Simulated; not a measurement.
## Simulated STM of Fe(110)-(rectangular two-atom cell)-Br, longbridge site

What would an STM show on Fe(110)-(rectangular two-atom cell)-Br, longbridge site at several biases?

Main program and level: unnamed code; plane-wave DFT, PBE, built-in PAW, in the first sound run; inputs show where later runs differ.

Most raw output is cut from this account.

## (1) Starting point

The cell holds 9 atoms: 8 Fe and 1 Br. Cell: a = 4.059 Å, b = 2.870 Å, c = 25.220 Å, α = 90.0°, β = 90.0°, γ = 90.0°. Vacuum lies along c.

## (2) Relaxing the slab

The structure is relaxed first, because levels and dipoles at a surface follow the positions of the outer atoms.

The input, input.yaml:

```yaml
crystal:
  lattice:
    - [4.058792924, 0.0, 0.0]
    - [0.0, 2.87, 0.0]
    - [0.0, 0.0, 25.2201347418]
  atoms:
    - { symbol: Fe, position: [0.0, 0.0, 0.3370322993], spin: 2.5 }
    - { symbol: Fe, position: [0.5, 0.5, 0.3370322993], spin: 2.5 }
    - { symbol: Fe, position: [0.0, 0.5, 0.4174996117], spin: 2.5 }
    - { symbol: Fe, position: [0.5, 0.0, 0.4174996117], spin: 2.5 }
    - { symbol: Fe, position: [0.0, 0.0, 0.4979669241], spin: 2.5 }
    - { symbol: Fe, position: [0.5, 0.5, 0.4979669241], spin: 2.5 }
    - { symbol: Fe, position: [0.0, 0.5, 0.5784342366], spin: 2.5 }
    - { symbol: Fe, position: [0.5, 0.0, 0.5784342366], spin: 2.5 }
    - { symbol: Br, position: [0.0, 0.0, 0.6629677007] }
magnetization:
  spin_polarized: true
kpoints:
  mp_grid: { grid: [7, 10, 1] }
hamiltonian:
  xc: pbe
scf:
  occupations: { method: fermi_dirac, width: 0.1 }
  convergence: { dr2_threshold: 1.0e-08 }
efield:
  axis: 3
  dipole_correction: true
  ramp_position: 0.97
  ramp_width: 0.06
relax:
  f_tol: 0.015
  max_steps: 90
  constraints: [{ sites: [0, 1, 2, 3] }]
output:
  write_potential: true
  write_density: true
  volumetric_format: npy
```

Run with:

```sh
> dft run input.yaml --threads 8 --pin off --max-ram 12288MiB --backend cpu --events-out ev --progress --plain --runs-dir out
```

Elapsed: 3.5 min, on 8 threads of Arm Neoverse N1, shared host; peak memory 1.9 GiB.

Relaxation path:

| step | energy less that of the first step (eV) | largest force component (eV/Å) |
| --- | --- | --- |
| 1 | 0.0000 | 0.6872 |
| 2 | -0.0578 | 0.2255 |
| 3 | -0.0660 | 0.0686 |
| 4 | -0.0662 | 0.0122 |

Forces are held to the 4 operations that the run works with; a distortion that breaks them can't arise in this run.

The atoms that moved most (Å):

```csv
atom,dx,dy,dz,length
Br9,0.000,0.000,-0.222,0.222
Fe7,0.000,0.000,-0.092,0.092
Fe8,0.000,0.000,-0.034,0.034
Fe5,0.000,0.000,-0.034,0.034
Fe6,0.000,0.000,-0.017,0.017
```

The relaxed structure:

```cif
data_structure
_symmetry_space_group_name_H-M 'P 1'
_symmetry_Int_Tables_number 1
_cell_length_a 4.0588
_cell_length_b 2.8700
_cell_length_c 25.2201
_cell_angle_alpha 90.000
_cell_angle_beta 90.000
_cell_angle_gamma 90.000
_cell_volume 293.78
loop_
_atom_site_label
_atom_site_type_symbol
_atom_site_fract_x
_atom_site_fract_y
_atom_site_fract_z
_atom_site_occupancy
Fe1 Fe 0.00000 0.00000 0.33703 1
Fe2 Fe 0.50000 0.50000 0.33703 1
Fe3 Fe 0.00000 0.50000 0.41750 1
Fe4 Fe 0.50000 0.00000 0.41750 1
Fe5 Fe 0.00000 0.00000 0.49663 1
Fe6 Fe 0.50000 0.50000 0.49728 1
Fe7 Fe 0.00000 0.50000 0.57477 1
Fe8 Fe 0.50000 0.00000 0.57709 1
Br9 Br 0.00000 0.00000 0.65416 1
```

Numbers from this step:

- energy at zero smearing: -38624.8392 eV
- total moment: 20.04 μB
- work function, upper face: 4.206 eV
- work function, lower face: 4.723 eV
- dipole along the normal: 0.03329 e·Å
- step between the vacuum levels: -0.5171 eV

Site moment by atom:

```
atom  site moment (μB)
 Fe1              2.66
 Fe2              2.65
 Fe3              2.38
 Fe4              2.42
 Fe5              2.30
 Fe6              2.41
 Fe7              2.42
 Fe8              2.77
 Br9              0.09
```

The relaxation took 4 steps and lowered the energy by 0.066 eV; the largest force on the free atoms ends at 0.012 eV/Å.

The work function of the upper face is 4.21 eV.

## (3) Images and spectra

This step: plane-wave DFT, PBE, built-in PAW; Tersoff-Hamann images.

In the Tersoff-Hamann model the current follows the density of the states between the Fermi level and the bias, at the tip's place. That density is a faint tail, so the mesh is dense, empty bands are added and converged tightly, and narrow windows give the spectrum.

The input, input.yaml:

```yaml
crystal:
  lattice:
    - [4.058792924, 0.0, 0.0]
    - [0.0, 2.87, 0.0]
    - [0.0, 0.0, 25.2201347418]
  atoms:
    - { symbol: Fe, position: [0.0, 0.0, 0.3370322993], spin: 2.5 }
    - { symbol: Fe, position: [0.5, 0.5, 0.3370322993], spin: 2.5 }
    - { symbol: Fe, position: [0.0, 0.5, 0.4174996117], spin: 2.5 }
    - { symbol: Fe, position: [0.5, 0.0, 0.4174996117], spin: 2.5 }
    - { symbol: Fe, position: [0.0, 0.0, 0.4966331637], spin: 2.5 }
    - { symbol: Fe, position: [0.5, 0.5, 0.4972835876], spin: 2.5 }
    - { symbol: Fe, position: [0.0, 0.5, 0.5747668014], spin: 2.5 }
    - { symbol: Fe, position: [0.5, 0.0, 0.5770910656], spin: 2.5 }
    - { symbol: Br, position: [0.0, 0.0, 0.654163292] }
magnetization:
  spin_polarized: true
kpoints:
  mp_grid: { grid: [16, 20, 1] }
hamiltonian:
  xc: pbe
scf:
  occupations: { method: fermi_dirac, width: 0.05 }
  convergence: { dr2_threshold: 1.0e-09 }
  n_extra_bands: 20
efield:
  axis: 3
  dipole_correction: true
  ramp_position: 0.97
  ramp_width: 0.06
output:
  band_densities:
    - { e_range: [-0.2, 0] }
    - { e_range: [-0.7, 0] }
    - { e_range: [-1.5, 0] }
    - { e_range: [0, 0.2] }
    - { e_range: [0, 0.7] }
    - { e_range: [0, 1.5] }
    - { e_range: [-2.0, -1.8] }
    - { e_range: [-1.8, -1.6] }
    - { e_range: [-1.6, -1.4] }
    - { e_range: [-1.4, -1.2] }
    - { e_range: [-1.2, -1.0] }
    - { e_range: [-1.0, -0.8] }
    - { e_range: [-0.8, -0.6] }
    - { e_range: [-0.6, -0.4] }
    - { e_range: [-0.4, -0.2] }
    - { e_range: [0.2, 0.4] }
    - { e_range: [0.4, 0.6] }
    - { e_range: [0.6, 0.8] }
    - { e_range: [0.8, 1.0] }
    - { e_range: [1.0, 1.2] }
    - { e_range: [1.2, 1.4] }
    - { e_range: [1.4, 1.6] }
    - { e_range: [1.6, 1.8] }
    - { e_range: [1.8, 2.0] }
  band_residual_tolerance: 0.0001
  dos: { projected: true, e_range: [-5, 4] }
  write_potential: true
  write_density: true
  volumetric_format: npy
```

The job ended after 7.4 min (8 threads; peak memory 5 GiB; 58 min of CPU time).

Numbers from this step:

```yaml
energy_at_zero_smearing: -38624.8332 eV
total_moment: 20.26 μB
work_function_upper_face: 4.194 eV
work_function_lower_face: 4.724 eV
dipole_along_the_normal: 0.03411 e·Å
decay_constant_at_minus_0p2_v: 1.181 Å⁻¹
decay_constant_at_minus_0p7_v: 1.226 Å⁻¹
decay_constant_at_minus_1p5_v: 1.263 Å⁻¹
decay_constant_at_plus_0p2_v: 1.142 Å⁻¹
decay_constant_at_plus_0p7_v: 1.131 Å⁻¹
decay_constant_at_plus_1p5_v: 1.065 Å⁻¹
step_between_the_vacuum_levels: -0.5299 eV
```

Tip height over the top atom over a1 and a2. Constant current at the density 3.608e-07 e/Å^3, sample bias +0.2 V, tip polarisation 0.4 along the up spin.

Ten even steps from '0' (4.41 Å) to '9' (4.58 Å):
```
999988765432110001123456788999
999987765432110001123456778999
999887665432110001123456678899
999887655432110001123455678899
998877654332100000123345677889
888877654322100000122345677888
888776654321100000112345667788
888776554321100000112345567788
887776554321000000012345567778
887776544321000000012344567778
887776554321000000012345567778
888776554321100000112345567788
888776654321100000112345667788
888877654322100000122345677888
998877654332100000123345677889
999887655432110001123455678899
999887665432110001123456678899
999987765432110001123456778999
999988765432110001123456788999
999988765432110001123456788999
```
Columns: a1 from 0 to 0.967; rows upwards: a2 from 0 to 0.95.

Tip height over the top atom over a1 and a2. Constant current at the density 6.301e-06 e/Å^3, sample bias +1.5 V.

Values in Å, 12 rows by 16 columns, each cell a mean:
```
4.55 4.55 4.54 4.52 4.51 4.49 4.47 4.46 4.46 4.47 4.48 4.50 4.51 4.53 4.54 4.55
4.55 4.54 4.53 4.52 4.50 4.48 4.47 4.46 4.46 4.46 4.48 4.49 4.51 4.53 4.54 4.55
4.54 4.54 4.53 4.51 4.50 4.48 4.46 4.45 4.45 4.46 4.47 4.49 4.51 4.52 4.53 4.54
4.54 4.53 4.52 4.51 4.49 4.47 4.46 4.45 4.45 4.45 4.47 4.48 4.50 4.52 4.53 4.53
4.53 4.53 4.52 4.50 4.49 4.47 4.46 4.44 4.44 4.45 4.46 4.48 4.50 4.51 4.52 4.53
4.53 4.52 4.51 4.50 4.48 4.47 4.45 4.44 4.44 4.45 4.46 4.48 4.49 4.51 4.52 4.53
4.53 4.53 4.52 4.50 4.49 4.47 4.45 4.44 4.44 4.45 4.46 4.48 4.49 4.51 4.52 4.53
4.53 4.53 4.52 4.51 4.49 4.47 4.46 4.45 4.44 4.45 4.46 4.48 4.50 4.51 4.52 4.53
4.54 4.53 4.53 4.51 4.49 4.48 4.46 4.45 4.45 4.46 4.47 4.49 4.50 4.52 4.53 4.54
4.55 4.54 4.53 4.52 4.50 4.48 4.47 4.46 4.45 4.46 4.47 4.49 4.51 4.53 4.54 4.54
4.55 4.55 4.54 4.52 4.51 4.49 4.47 4.46 4.46 4.46 4.48 4.50 4.51 4.53 4.54 4.55
4.55 4.55 4.54 4.52 4.51 4.49 4.47 4.46 4.46 4.47 4.48 4.50 4.52 4.53 4.54 4.55
```
Columns: a1 from 0 to 0.967; rows upwards: a2 from 0 to 0.95.

Tip height over the top atom over a1 and a2. Constant current at the density 5.877e-06 e/Å^3, sample bias +1.5 V, tip polarisation 0.4 along the up spin.

Ten even steps from '_' (4.42 Å) to '@' (4.57 Å):
```
@@@@@@@@%%%%##**++++==--::::......::::--==++++**##%%%%@@@@@@
@@@@@@@@%%%%##**++====--::::......::::--====++**##%%%%@@@@@@
@@@@@@%%%%####**++==----::..........::----==++**####%%%%@@@@
@@@@%%%%%%##****++==--::::..........::::--==++****##%%%%%%@@
%%%%%%%%####**++====--::..............::--====++**####%%%%%%
%%%%%%####****++==--::::....______....::::--==++****####%%%%
%%%%######**++++==--::::..__________..::::--==++++**######%%
########****++====--::....__________....::--====++****######
########****++==----::..______________..::----==++****######
########****++==----::..______________..::----==++****######
########****++==----::..______________..::----==++****######
########****++====--::....__________....::--====++****######
%%%%######**++++==--::::..__________..::::--==++++**######%%
%%%%%%####****++==--::::....______....::::--==++****####%%%%
%%%%%%%%####**++====--::..............::--====++**####%%%%%%
@@@@%%%%%%##****++==--::::..........::::--==++****##%%%%%%@@
@@@@@@%%%%####**++==----::..........::----==++**####%%%%@@@@
@@@@@@@@%%%%##**++====--::::......::::--====++**##%%%%@@@@@@
@@@@@@@@%%%%##**++++==--::::......::::--==++++**##%%%%@@@@@@
@@@@@@@@%%%%##**++++==--::::::..::::::--==++++**##%%%%@@@@@@
```
Columns: a1 from 0 to 0.967; rows upwards: a2 from 0 to 0.95.

Tip height over the top atom over a1 and a2. Constant current at the density 8.929e-07 e/Å^3, sample bias -0.7 V, tip polarisation 0.4 along the up spin.

Ten even steps from '0' (4.37 Å) to '9' (4.60 Å):
```
999988765543221112234556788999
999988765443211111234456788999
999988765433211111233456788999
999887765432211111223456778899
998887665432111011123456678889
888877654432110001123445677888
888877654322100000122345677888
888776654321100000112345667788
888776654321100000112345667788
888776654321100000112345667788
888776654321100000112345667788
888776654321100000112345667788
888877654322100000122345677888
888877654432110001123445677888
998887665432111011123456678889
999887765432211111223456778899
999988765433211111233456788999
999988765443211111234456788999
999988765543221112234556788999
999988765543221112234556788999
```
Columns: a1 from 0 to 0.967; rows upwards: a2 from 0 to 0.95.

Density over a1 and a2. Constant height 4.5 Å over the top atom, sample bias -0.2 V, tip polarisation 0.4 along the up spin.

Ten even steps from '0' (2.64 × 1e-7 e/Å³) to '9' (4.18 × 1e-7 e/Å³):
```
999987655432211111223455678999
999887654432111111123445678899
999887654332111111123345678899
998877654322110001122345677889
888876554321100000112345567888
888776543321100000112334567788
877766543221100000112234566777
777765543221000000012234556777
777665543211000000011234556677
777665443211000000011234456677
777665543211000000011234556677
777765543221000000012234556777
877766543221100000112234566777
888776543321100000112334567788
888876554321100000112345567888
998877654322110001122345677889
999887654332111111123345678899
999887654432111111123445678899
999987655432211111223455678999
999987665432211111223456678999
```
Columns: a1 from 0 to 0.967; rows upwards: a2 from 0 to 0.95.

Table of local density of states 4 A over the top atom by energy, zero at the Fermi level; values in e/(Å³ eV):

| energy (eV) | mean over the cell | over Br (atom 9) | over Fe (atom 7) |
| --- | --- | --- | --- |
| -1.90 | 1.2e-6 | 1.5e-6 | 1.5e-6 |
| -1.70 | 2.6e-6 | 3.5e-6 | 3.5e-6 |
| -1.50 | 2.6e-6 | 3.3e-6 | 3.2e-6 |
| -1.30 | 1.9e-6 | 2.2e-6 | 2.1e-6 |
| -1.10 | 3.9e-6 | 4.9e-6 | 4.3e-6 |
| -0.90 | 3.5e-6 | 4.5e-6 | 4.0e-6 |
| -0.70 | 3.8e-6 | 5.1e-6 | 4.4e-6 |
| -0.50 | 3.4e-6 | 4.6e-6 | 4.1e-6 |
| -0.30 | 2.6e-6 | 3.4e-6 | 3.0e-6 |
| -0.10 | 4.6e-6 | 5.9e-6 | 5.2e-6 |
| 0.10 | 5.5e-6 | 7.0e-6 | 6.4e-6 |
| 0.30 | 1.0e-5 | 1.4e-5 | 1.3e-5 |
| 0.50 | 1.0e-5 | 1.2e-5 | 1.2e-5 |
| 0.70 | 1.0e-5 | 1.3e-5 | 1.2e-5 |
| 0.90 | 1.3e-5 | 1.5e-5 | 1.4e-5 |
| 1.10 | 1.2e-5 | 1.5e-5 | 1.3e-5 |
| 1.30 | 1.8e-5 | 2.2e-5 | 1.9e-5 |
| 1.50 | 2.0e-5 | 2.0e-5 | 1.8e-5 |
| 1.70 | 4.7e-5 | 5.7e-5 | 5.3e-5 |
| 1.90 | 4.9e-5 | 5.9e-5 | 5.2e-5 |

The spin polarisation of the vacuum states at 4 A by energy, zero at the Fermi level:

| energy (eV) | mean over the cell | over Br (atom 9) | over Fe (atom 7) |
| --- | --- | --- | --- |
| -1.90 | 0.139 | 0.127 | 0.161 |
| -1.70 | 0.654 | 0.676 | 0.696 |
| -1.50 | 0.682 | 0.669 | 0.694 |
| -1.30 | 0.569 | 0.529 | 0.543 |
| -1.10 | 0.691 | 0.730 | 0.706 |
| -0.90 | 0.651 | 0.721 | 0.694 |
| -0.70 | 0.627 | 0.663 | 0.618 |
| -0.50 | 0.461 | 0.572 | 0.523 |
| -0.30 | 0.489 | 0.671 | 0.615 |
| -0.10 | 0.510 | 0.614 | 0.577 |
| 0.10 | 0.0594 | 0.124 | 0.0450 |
| 0.30 | -0.184 | -0.133 | -0.244 |
| 0.50 | -0.381 | -0.352 | -0.422 |
| 0.70 | -0.122 | -0.0840 | -0.131 |
| 0.90 | -0.191 | -0.0939 | -0.132 |
| 1.10 | -0.216 | -0.117 | -0.166 |
| 1.30 | 0.0201 | 0.102 | 0.00832 |
| 1.50 | -0.454 | -0.350 | -0.391 |
| 1.70 | -0.592 | -0.618 | -0.611 |
| 1.90 | -0.585 | -0.594 | -0.582 |

States from 0 to 0.7 eV. Planar mean of the window's density against height over the top atom:

```csv
height over the top atom (Å),planar mean of the window's density (e/Å³)
1.50,0.00154
1.75,9.0e-4
2.00,5.3e-4
2.25,3.1e-4
2.50,1.8e-4
2.75,1.0e-4
3.00,6.0e-5
3.25,3.4e-5
3.50,2.0e-5
3.75,1.1e-5
4.00,6.3e-6
4.25,3.6e-6
4.50,2.0e-6
4.75,1.2e-6
5.00,6.5e-7
5.25,3.7e-7
5.50,2.1e-7
5.75,1.2e-7
6.00,6.9e-8
6.25,3.9e-8
6.50,2.3e-8
6.75,1.3e-8
7.00,7.5e-9
```

Projected DOS per atom over height of the atomic layer and energy from the Fermi level. Layers: Fe2 Fe2 Fe2 Fe2 Br from below.

Values in states/eV, 22 rows by 5 columns, each cell a mean:
```
0.17 0.23 0.21 0.20 0.05
0.21 0.24 0.24 0.22 0.06
0.29 0.33 0.32 0.29 0.09
0.57 0.66 0.61 0.43 0.10
1.45 2.04 1.90 1.08 0.13
1.83 1.62 1.66 1.87 0.21
1.29 1.16 1.21 1.70 0.20
1.03 0.72 0.71 1.11 0.20
0.70 0.44 0.45 0.74 0.31
1.07 0.69 0.75 0.69 0.32
1.86 1.59 1.53 1.32 0.27
2.05 2.29 2.12 1.58 0.35
3.11 3.69 3.41 2.69 0.44
2.15 1.68 1.97 2.87 0.54
1.44 0.85 0.88 1.09 0.32
1.87 1.34 1.42 1.51 0.32
1.71 1.60 1.59 1.54 0.50
1.53 1.77 1.72 1.53 0.41
0.77 0.79 0.90 0.91 0.75
0.92 1.02 0.96 0.91 0.84
0.45 0.86 0.84 0.56 0.98
0.29 0.40 0.46 0.43 1.28
```
Columns: height of the atomic layer (Å) from 8.5 to 16.5; rows upwards: energy from the Fermi level (eV) from -4.97 to 3.92.

Site moment by atom:

```csv
atom,site moment (μB)
Fe1,2.68
Fe2,2.67
Fe3,2.41
Fe4,2.46
Fe5,2.32
Fe6,2.45
Fe7,2.45
Fe8,2.80
Br9,0.08
```

Spin density in the ca plane at fractional y = 0.000, with atoms of Fe and Br within 0.2 Å of it.

Ten even steps from '0' (0.0 e/Å³) to '9' (5.5 e/Å³), each cell a mean:
```
00363000000003520000000000000000000000000000
00010000000000100000000000000000000000000000
00000000000000000000000000000000000000000000
00000000110000000001100000000000000000000000
00000001551000000016510000000000000000000000
00000002771000000028820000000000000000000000
00000001220000000013310000000000000000000000
00000000000000000000000000000000000000000000
00000000000000000000000000000000000000000000
00231000000002210000000000000000000000000000
01594000000004840000000000000000000000000000
```
Columns run along c (16.0 Å, from fractional 0.30 to 0.93 of the cell), rows up along a (4.1 Å). Atoms in or near the plane, at fractional coordinates: Fe at (0.34, 0.00), Fe at (0.42, 0.50), Fe at (0.50, 0.00), Fe at (0.58, 0.50), Br at (0.65, 0.00).

Band density in the ca plane at fractional y = 0.000, with atoms of Fe and Br within 0.2 Å of it.

Values in Å⁻³, 6 rows by 16 columns, each cell a mean:
```
0.03 0.12 0.00 0.00 0.02 0.11 0.00 0.00 0.00 0.00 0.00 0.00 0.00 0.00 0.00 0.00
0.01 0.01 0.00 0.01 0.00 0.01 0.00 0.01 0.00 0.00 0.00 0.00 0.00 0.00 0.00 0.00
0.01 0.01 0.05 0.19 0.01 0.00 0.03 0.14 0.00 0.00 0.00 0.00 0.00 0.00 0.00 0.00
0.01 0.01 0.03 0.11 0.00 0.00 0.02 0.08 0.00 0.00 0.00 0.00 0.00 0.00 0.00 0.00
0.01 0.02 0.00 0.01 0.00 0.01 0.00 0.00 0.00 0.00 0.00 0.00 0.00 0.00 0.00 0.00
0.04 0.20 0.00 0.00 0.05 0.19 0.00 0.00 0.00 0.00 0.00 0.00 0.00 0.00 0.00 0.00
```
Columns run along c (16.0 Å, from fractional 0.30 to 0.93 of the cell), rows up along a (4.1 Å). Atoms in or near the plane, at fractional coordinates: Fe at (0.34, 0.00), Fe at (0.42, 0.50), Fe at (0.50, 0.00), Fe at (0.58, 0.50), Br at (0.65, 0.00).

Band density in the ca plane at fractional y = 0.000, with atoms of Fe and Br within 0.2 Å of it.

Values in units of 1e-1 Å⁻³, 6 rows by 16 columns, each cell a mean:
```
1.1 4.7 0.2 0.2 1.1 4.4 0.2 0.1 0.1 0.1 0.1 0.0 0.0 0.0 0.0 0.0
0.4 0.4 0.2 0.5 0.2 0.3 0.1 0.4 0.1 0.1 0.0 0.0 0.0 0.0 0.0 0.0
0.3 0.2 2.1 8.7 0.3 0.1 1.5 6.4 0.2 0.0 0.0 0.0 0.0 0.0 0.0 0.0
0.3 0.2 1.2 5.1 0.2 0.1 0.8 3.7 0.1 0.0 0.0 0.0 0.0 0.0 0.0 0.0
0.4 0.7 0.1 0.3 0.2 0.6 0.1 0.2 0.1 0.1 0.0 0.0 0.0 0.0 0.0 0.0
1.7 8.1 0.3 0.2 2.0 7.6 0.2 0.0 0.1 0.1 0.1 0.0 0.0 0.0 0.0 0.0
```
Columns run along c (16.0 Å, from fractional 0.30 to 0.93 of the cell), rows up along a (4.1 Å). Atoms in or near the plane, at fractional coordinates: Fe at (0.34, 0.00), Fe at (0.42, 0.50), Fe at (0.50, 0.00), Fe at (0.58, 0.50), Br at (0.65, 0.00).

By hand: a state at energy E under a flat barrier decays with κ = 0.512 √(barrier in eV) Å⁻¹. For the window at +0.2 V the mean barrier is 4.19 − (+0.10) = 4.09 eV, so κ = 1.04 Å⁻¹ for states at the zone centre; the fit gives 1.14 Å⁻¹. It is larger, as for states with momentum along the surface, which decay faster.

Over the biases and setpoints the corrugation runs from 0.11 to 0.50 Å.

(Part 1 of 3 ends here.)

[Logs are printed without paths, hosts, clocks, repeated set-up lines and the standing remarks that a program may print on its own settings, such as how far it seeks lower states.]

[Hosts, paths, dates, database ids (printed as entryN), source tags and the programs' standing remarks are cut or masked in the printed files.]
